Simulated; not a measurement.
# Al(100) / 3 layers Ir(100) / Al(100): resistance against film thickness, part 3 of 3

Wanted: interface resistance and thickness dependence for Al(100) / 3 layers Ir(100) / Al(100).

unnamed code; plane-wave DFT, LDA, PAW files; ballistic transport by layer matching (Landauer), zero bias.

So far. Step 6 (With 10 layers, k-mesh 13×13×1, film layers 10): The conductance of the junction is 3.4e14 S/m², 2.0 % under the 3.5e14 S/m² of the last finished run, within the error estimates, leads' steps apart, of 15 and 12 %. The estimate from the leads' steps, 50 %, is larger still.

### Step 7. Cost and result by level

Times are for 4 threads of Intel Xeon Platinum 8259CL at 2.50GHz (Skylake/Cascade Lake), shared host. Results by setting:

| no. | film layers | area resistance that the stack adds (contact term taken off, spin by spin) (fΩ m²) | conductance of the junction (S/m²) | time | memory (GiB) |
| --- | --- | --- | --- | --- | --- |
| 1 | 3 | 2.023 | 3.74e14 | 3.5 min | 0.93 |
| 2 | 5 | 1.649 | 4.35e14 | 2 min | 0.9 |
| 3 | 6 | 1.981 | 3.80e14 | 65 s | 0.88 |
| 4 | 8 | 2.243 | 3.46e14 | 82 s | 1.1 |
| 5 | 10 | 2.302 | 3.39e14 | 100 s | 1.3 |

### Step 8. With 5 layers

The run is repeated with changed settings as a check of sensitivity.

This step: plane-wave DFT, LDA, PAW files; ballistic transport by layer matching (Landauer), zero bias; changed: output.transmission.e_range = [-0.5, 0.5], output.transmission.de = 0.035, output.transmission.temperature = 900.0.

System of this step: Al(100) / 5 layers Ir(100) / Al(100). The cell holds 13 atoms: 8 Al and 5 Ir. Its edges and angles: a = 2.862 Å, b = 2.862 Å, c = 24.909 Å, α = 86.7°, β = 86.7°, γ = 90.0°. It derives from Al and Ir. Regions: lead, 8 atoms (8 Al); films, 5 atoms (5 Ir). The structure is stacked along c, and the current runs across the ab planes.

input.yaml

```yaml
crystal:
  lattice:
    - [2.862347037, 0.0, 0.0]
    - [0.0, 2.862347037, 0.0]
    - [1.4311735185, 1.4311735185, 24.8267443596]
  atoms:
    - { symbol: Al, position: [0.9796189044, 0.9796189044, 0.0407621912] }
    - { symbol: Al, position: [0.4388567132, 0.4388567132, 0.1222865735] }
    - { symbol: Al, position: [0.898094522, 0.898094522, 0.2038109559] }
    - { symbol: Al, position: [0.3573323309, 0.3573323309, 0.2853353383] }
    - { symbol: Ir, position: [0.8195609882, 0.8195609882, 0.3608780236] }
    - { symbol: Ir, position: [0.2847804941, 0.2847804941, 0.4304390118] }
    - { symbol: Ir, position: [0.75, 0.75, 0.5] }
    - { symbol: Ir, position: [0.2152195059, 0.2152195059, 0.5695609882] }
    - { symbol: Ir, position: [0.6804390118, 0.6804390118, 0.6391219764] }
    - { symbol: Al, position: [0.1426676691, 0.1426676691, 0.7146646617] }
    - { symbol: Al, position: [0.601905478, 0.601905478, 0.7961890441] }
    - { symbol: Al, position: [0.0611432868, 0.0611432868, 0.8777134265] }
    - { symbol: Al, position: [0.5203810956, 0.5203810956, 0.9592378088] }
kpoints:
  mp_grid: { grid: [13, 13, 1] }
hamiltonian:
  xc: lda
scf:
  occupations: { method: fermi_dirac, width: 0.1 }
output:
  transmission:
    leads: [[0, 1]]
    kmesh: [26, 26]
    e_range: [-0.5, 0.5]
    de: 0.035
    temperature: 900.0
  write_potential: true
  write_density: true
  volumetric_format: npy
```

On the command line:

```sh
dft run input.yaml --threads 4 --pin off --max-ram 8192MiB --backend cpu --events-out ev --progress --plain --runs-dir out
```

Numbers of over 12 decimals in the logs are rounded to 6 here.

The log of the run:

```text
[...]
Crystal: 13 atoms, lattice volume = 203.406 Å³
Basis set: ecut = 420 eV, 3983 PW (Γ)
Bands: 68, of which v1, the nominal top of the filled ones, is band 55 counted from 1 (54 counted from 0)
Symmetry: 4 space group operations
k-points: 49 of 169
[...]
SCF iter   1: F=—  HF=-62420.898106 eV  |F-HF|=—  |Δ(HF+E_count)|=         —  Δρ=2.61e-2  dr2=7.55e1  ethr=1.77e-3  ⟨swp⟩=6.9  Hψ=13200  notcnv=0  defer=3
[...]
SCF iter   8: F=-62420.173659 eV  HF=-62420.173659 eV  |F-HF|=6.38e-8  |Δ(HF+E_count)|=  5.24e-10  Δρ=1.90e-6  dr2=6.56e-8  ethr=9.17e-11  ⟨swp⟩=6.0  Hψ=8426  notcnv=0
SCF 1 converged in 8 iterations: F = -62420.173659 eV  dr2 = 6.56e-8
[...]
transmission: 678 of 6771 steps passed
transmission: 1356 of 6771 steps passed
[...]
transmission: 6771 of 6771 steps passed
SCF converged after 8 iterations
Free energy (F): -62420.173659 eV
[...]
Internal energy: -62419.880629 eV  (E = F + TS)
E sigma→0 (E₀):  -62420.027144 eV
Entropy (-TS):   -0.293029 eV (-22.541 meV/atom)
Fermi energy:    13.762742 eV
[...]
--- Band table (eV; the first three rows and the last of 49) ---
  k-point 0: bands = [... 51 lower, 13.1334, 13.5221, 13.6826, 13.9894, 14.5559, 14.6018, 14.6026, 15.9807, ... 9 higher]
  k-point 1: bands = [... 51 lower, 13.5952, 13.6113, 13.7312, 14.0224, 14.1409, 14.4456, 14.7877, 16.3930, ... 9 higher]
  k-point 2: bands = [... 51 lower, 13.2180, 13.5578, 13.6055, 14.2633, 14.4911, 14.8545, 14.9442, 15.1963, ... 9 higher]
  k-point 48: bands = [... 51 lower, 13.7300, 13.7484, 13.7984, 13.8665, 14.1658, 14.2741, 14.2974, 14.4688, ... 9 higher]
--- Transmission ---
  basis      : 69 plane waves across, 37 finite elements along
  points     : 183, standing for a mesh of 26 x 26
[...]
channels       : 1.640533e0 a spin
    conductance    : none, the energies end too early or step too widely for 900 K: set another output.transmission.e_range or a lower de, or, where they end at an eighth of basis.ecutwfc, a higher one
    slowest decay  : 0.0225 /Å at (0.5000, 0.4615)
  junction   : crystal 0 to crystal 0, 0.70 to 23.50 Å
    transmission   : 4.723920e-1 a spin
[...]
```

Elapsed: 2.5 min, on 4 threads of Intel Xeon Platinum 8259CL at 2.50GHz (Skylake/Cascade Lake), shared host; peak memory 0.93 GiB.

Numbers from this step:

* free energy: -62420.1737 eV
* energy at zero smearing: -62420.0271 eV
* Fermi energy: 13.76 eV
* step of the lead's potential: 19.6 meV

Per spin. Table of transmission, zone mean by energy, zero at the Fermi level:

| energy (eV) | transmission, zone mean |
| --- | --- |
| -0.500 | 0.380 |
| -0.465 | 0.376 |
| -0.430 | 0.379 |
| -0.395 | 0.402 |
| -0.360 | 0.414 |
| -0.325 | 0.440 |
| -0.290 | 0.444 |
| -0.255 | 0.410 |
| -0.220 | 0.402 |
| -0.185 | 0.439 |
| -0.150 | 0.416 |
| -0.115 | 0.384 |
| -0.080 | 0.419 |
| -0.045 | 0.459 |
| -0.010 | 0.472 |
| 0.025 | 0.467 |
| 0.060 | 0.437 |
| 0.095 | 0.450 |
| 0.130 | 0.456 |
| 0.165 | 0.487 |
| 0.200 | 0.506 |
| 0.235 | 0.490 |
| 0.270 | 0.487 |
| 0.305 | 0.506 |
| 0.340 | 0.497 |
| 0.375 | 0.518 |
| 0.410 | 0.534 |
| 0.445 | 0.558 |
| 0.480 | 0.520 |

With these settings the solved energies don't cover or resolve the Fermi function, so the program prints no conductance.

### Step 9. Outcome

```yaml
area_resistance_3_layers: 2.02 fΩ m²
area_resistance_5_layers: 1.65 fΩ m²
area_resistance_6_layers: 1.98 fΩ m²
area_resistance_8_layers: 2.24 fΩ m²
area_resistance_10_layers: 2.30 fΩ m²
```

**Reading.** The stack adds 2.0 fΩ m² with 3 layers and 2.3 fΩ m² with 10. From 5 to 10 layers it grows by 40 %, though no single step exceeds the two runs' error estimates together; nothing scatters inside a perfect film, so this is no ohmic growth. Atoms sit on ideal sites and aren't relaxed. Spin-orbit coupling is left out, which matters for Ir. The program's error estimates for the conductances, leads' steps apart, run from 10 to 15 %. The program's estimate of the error from the leads' steps alone runs to 50 %, although the steps are small; only longer leads would test it. Ir(100) is stretched by 5.4 % in plane to fit Al(100), at its own atomic volume.

[Logs are printed without paths, hosts, clocks, repeated set-up lines and the standing remarks that a program may print on its own settings, such as how far it seeks lower states.]

[Hosts, paths, dates, database ids (printed as entryN), source tags and the programs' standing remarks are cut or masked in the printed files.]
